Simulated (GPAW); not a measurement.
# A GW chain in GPAW: ZrS2 (1T monolayer), part 2 of 2

Aim: the G0W0 gap of ZrS2 (1T monolayer) on LDA, step by step.

GPAW 26.7.0; LDA and many-body steps on it, plane waves. Known limits of the many-body steps: not at the basis limit; no spin-orbit coupling.

So far. Step 4 (Bands along the symmetry lines): The gap is 0.949 eV, as in the run before at this level. Step 5 (Empty states on the mesh, 12×12×1 mesh, 373 bands): On this mesh the gap is 0.949 eV.

### 6. Screening and self-energy, 12×12×1 mesh, 168 bands, screening to 60 eV

G0W0 replaces the xc potential by the self-energy, built once from these orbitals. Only a window of levels is corrected, while the sums run over the empty bands that the input names.

This step: G0W0 on LDA, plane waves, PAW.

File run.py:

```python
import json
import numpy as np
from gpaw.mpi import world
from gpaw.response.g0w0 import G0W0

gw = G0W0('full.gpw',
    filename='gw',
    kpts=[0, 18],
    bands=(10, 14),
    ecut=60,
    nbands=168,
    truncation='2D',
    integrate_gamma='sphere',
    q0_correction=True,
    frequencies={'type': 'nonlinear', 'domega0': 0.15, 'omega2': 15.0},
    eta=0.1,
    nblocksmax=True)
gw.calculate()
res = {mode: {k: v for k, v in r.items() if k != 'sigma_eskwn'}
       for mode, r in gw.all_results.items()}

if world.rank == 0:
    with open('result.json', 'w') as f:
        json.dump(res, f, default=lambda x: x.tolist())
```

Started as:

```console
mpirun -n 16 gpaw python run.py
```

Numbers of over 12 decimals in the logs are rounded to 6 here.

The program printed:

```text
Using integrator: PointIntegrator
NonLinearFrequencyDescriptor(from 0.000 to 106.126 eV, 181 points)
Nonperiodic BCs:  [False False  True]
Using integrator: PointIntegrator
NonLinearFrequencyDescriptor(from 0.000 to 106.126 eV, 181 points)
Nonperiodic BCs:  [False False  True]
Applying analytical 2D correction to W:
    Evaluating Gamma point contribution to W on a 13x13x1 grid
  ___  _ _ _
 |   || | | |
 | | || | | |
 |__ ||_____|
 |___|

BZ k-points: Symmetries present (total): 12

  [... matrices ...]
144 k-points: 12 x 12 x 1 Monkhorst-Pack grid + [1/24,1/24,0.000000]
19 k-points in the irreducible part of the Brillouin zone
       k-points in crystal coordinates                weights
   0:    -0.00000000   -0.00000000    0.00000000          1/144
   1:     0.08333333   -0.00000000    0.00000000          6/144
   2:     0.16666667   -0.08333333    0.00000000          6/144
   3:     0.16666667   -0.00000000    0.00000000          6/144
   4:     0.25000000   -0.08333333    0.00000000         12/144
   5:     0.25000000   -0.00000000    0.00000000          6/144
   6:     0.33333333   -0.16666667    0.00000000          6/144
   7:     0.33333333   -0.08333333    0.00000000         12/144
   8:     0.33333333   -0.00000000    0.00000000          6/144
   9:     0.33333333    0.33333333    0.00000000          2/144
          ...
  18:     0.50000000    0.50000000    0.00000000          3/144

Distributing spins, k-points and bands (1 x 2 x 4) over 2 processes
Number of blocks: 8

Quasi particle states:
k-points (IBZ indices): [0, 18]
Band range: (10, 14)
  [... matrices ...]
Computational parameters:
Plane wave cut-off: 60 eV
Number of bands: 168
Coulomb cutoff: 2D
Broadening: 0.1 eV

fxc modes: GW
Kernel: RPA
Using full-frequency real axis integration
Summing all q:

Calculating screened Coulomb potential
2D Coulomb truncation
NonLinearFrequencyDescriptor(from 0.000 to 106.126 eV, 181 points)
Removing empty qpoint cache files...

Calculating chi0 body with:
    Ground state adapter containing:
    Number of spins: 1
    Number of kpoints: 144
    Number of irreducible kpoints: 19
    Number of completely occupied states: 12
    Number of partially occupied states: 12
    Occupied states memory: 4.15283203125 M / cpu

    Linear response parametrization:
    q_c: [-2.0816681711721685e-17, -2.0816681711721685e-17, 0.0]
    Number of frequency points: 181
    Planewave cutoff: 60.0
    Number of bands: 168
    Number of planewaves: 163
    Broadening (eta): 0.1
    comm.size: 16
    kncomm.size: 2
    blockcomm.size: 8

    Memory estimate of potentially large arrays:
        chi0_wGG: 9.172419 M / cpu
Integrating chi0 body.

Symmetries of q_c:
    Direct symmetries (Uq -> q): 12
    Indirect symmetries (TUq -> q): 0
In total 12 allowed symmetries.

  [... matrices ...]
19 groups of equivalent kpoints. 86.805556% reduction.

Integral kind: spectral function
Integrating chi0 head and wings.

Symmetries of q_c:
    Direct symmetries (Uq -> q): 12
    Indirect symmetries (TUq -> q): 0
In total 12 allowed symmetries.

  [... matrices ...]
19 groups of equivalent kpoints. 86.805556% reduction.

Integral kind: spectral function wings

Calculating chi0 body with:
    Ground state adapter containing:
    Number of spins: 1
    Number of kpoints: 144
    Number of irreducible kpoints: 19
    Number of completely occupied states: 12
    Number of partially occupied states: 12
[... the further q-points ...]

Results:
f:      Occupation numbers
eps:     KS-eigenvalues [eV]
vxc:     KS vxc [eV]
exx:     Exact exchange [eV]
sigma:   Self-energies [eV]
dsigma:  Self-energy derivatives
Z:       Renormalization factors
qp:      QP-energies [eV]

k-point 0 (0): (-0.000, -0.000, 0.000)                GW
band       f     eps     vxc     exx   sigma  dsigma       Z      qp
                                                                   GW
  10   1.000  -1.698 -16.191 -18.036   1.547  -0.371   0.729  -1.915
  11   1.000  -1.698 -16.191 -18.036   1.547  -0.371   0.729  -1.915
  12   0.000  -0.136 -16.321 -10.656  -3.732  -0.369   0.731   1.277
  13   0.000  -0.136 -16.321 -10.656  -3.732  -0.369   0.731   1.277

k-point 1 (18): (0.500, 0.500, 0.000)                GW
band       f     eps     vxc     exx   sigma  dsigma       Z      qp
                                                                   GW
  10   1.000  -2.964 -14.924 -17.722   2.240  -0.435   0.697  -3.352
  11   1.000  -2.656 -15.732 -18.222   2.028  -0.395   0.717  -2.986
  12   0.000  -0.749 -15.087 -10.342  -3.130  -0.364   0.733   0.435
  13   0.000   1.773 -18.404 -11.268  -4.838  -0.438   0.696   3.372
```

Wall time 3 min (16 MPI ranks of Arm Neoverse V2, shared host); peak memory 5.6 GiB.

Numbers from this step:

- G0W0 gap on the points computed: 2.351 eV
- least direct G0W0 gap on the computed points: 3.192 eV
- Z at the valence top: 0.7293
- Z at the conduction bottom: 0.7329
- starting gap on the mesh: 0.9490 eV
- k of the valence top: 0, 0, 0
- k of the conduction bottom: 0.5, 0.5, 0

The gap on the mesh goes from 0.95 eV to 2.35 eV, a correction of +1.40 eV.

Limits: finite bands, cutoff and mesh; no spin-orbit coupling. v1 is the top filled band, c1 the lowest empty one. The levels before and after the correction (eV, zero at the valence-band top of each column):

|  | conduction bottom | valence top |
| --- | --- | --- |
| Kohn-Sham | 0.95 | 0.00 |
| G0W0 | 2.35 | 0.00 |

|  | level | energy (eV) |
| --- | --- | --- |
| Kohn-Sham | Γ v2-v1 | 0.000 |
| Kohn-Sham | Γ c1-c2 | 1.562 |
| Kohn-Sham | (0.5 0.5 0) v2 | -1.266 |
| Kohn-Sham | (0.5 0.5 0) v1 | -0.959 |
| Kohn-Sham | (0.5 0.5 0) c1 | 0.949 |
| Kohn-Sham | (0.5 0.5 0) c2 | 3.471 |
| G0W0 | Γ v2-v1 | 0.000 |
| G0W0 | Γ c1-c2 | 3.192 |
| G0W0 | (0.5 0.5 0) v2 | -1.437 |
| G0W0 | (0.5 0.5 0) v1 | -1.071 |
| G0W0 | (0.5 0.5 0) c1 | 2.351 |
| G0W0 | (0.5 0.5 0) c2 | 5.287 |

### 7. Where the time went

Times are wall times on 16 MPI ranks of Arm Neoverse V2, shared host, good to a factor of about two.

| step | time | share | memory (GiB) |
| --- | --- | --- | --- |
| relaxation | 30 s | 9 % | 3.1 |
| ground state | 5.8 s | 2 % | 2.3 |
| bands along the symmetry lines | 6.7 s | 2 % | 2.8 |
| empty states on the mesh | 1.8 min | 33 % | 15 |
| screening and self-energy | 3 min | 55 % | 5.6 |

### 8. Results

```
LDA gap              : 0.95 eV, indirect
G0W0 gap on the mesh : 2.35 eV
GW settings          : 12×12×1 mesh, 168 bands, screening to 60 eV, full frequency, Hilbert transform
known limits         : not at the basis limit; no spin-orbit coupling
```

**Reading.** G0W0 moves the gap on the mesh from 0.95 eV to 2.35 eV (+1.40 eV), with Z of 0.73 and 0.73 at the edges. Only 2 of the mesh's irreducible points were corrected, so a valley elsewhere could overtake. The dearest step here is «screening and self-energy». Bands and cutoff are finite, so the gap is not at the basis limit. The miss can reach some tenths of an eV and take either sign; the mesh is an error of its own. These stock PAW sets were not made for GW. In the G0W0 run levels were corrected at 2 k points alone, so a gap called «on the mesh» is the least over those, and an edge elsewhere would be missed. The many-body steps are scalar-relativistic: spin-orbit coupling is not in them.

[Paths, hosts, dates, memory and timing lines, banners, echoed tables and standing remarks are left out of the program output.]

[Logs are printed without paths, hosts, clocks, repeated set-up lines and the standing remarks that a program may print on its own settings, such as how far it seeks lower states.]

[Runs of the session that timed out or met a known fault of the program may be left out.]

[Hosts, paths, dates, database ids (printed as entryN), source tags and the programs' standing remarks are cut or masked in the printed files.]
